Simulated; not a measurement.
Entries from a set of simulations; values are calculated unless marked as measured.

```xyz
5
Lattice="-1.785 1.785 5.249 1.785 -1.785 5.249 1.785 1.785 -5.249" Properties=species:S:1:pos:R:3 pbc="T T T" subject="A hypothetical structure for LiBe2P2" method="DFT, PBEsol, plane-wave PAW, files of the set soft_1, scalar-relativistic, no spin, cell and ions relaxed at zero pressure; PAW set soft_1" program="unnamed code" settings="cutoff 420 eV, 10×10×10 k-mesh, Fermi-Dirac occupations, smearing width 0.05 eV, PAW set soft 1" cost="1 run, 11 s in all on 4 threads of AMD EPYC 7B13 (Zen 3), shared host (the runs of this entry)" space_group_relaxed="I4/mmm" conventional_cell="a = 3.570, b = 3.570, c = 10.498 Å; α = 90.0°, β = 90.0°, γ = 90.0°" volume_per_atom="13.38 Å³ (guess 12.55)"
P     0.000    0.000    6.610
P     0.000    0.000    3.887
Be    1.785    0.000    2.624
Be    0.000    1.785    2.624
Li    0.000    0.000    0.000
```

[Logs are printed without paths, hosts, clocks, repeated set-up lines and the standing remarks that a program may print on its own settings, such as how far it seeks lower states.]

[Hosts, paths, dates, database ids (printed as entryN), source tags and the programs' standing remarks are cut or masked in the printed files.]
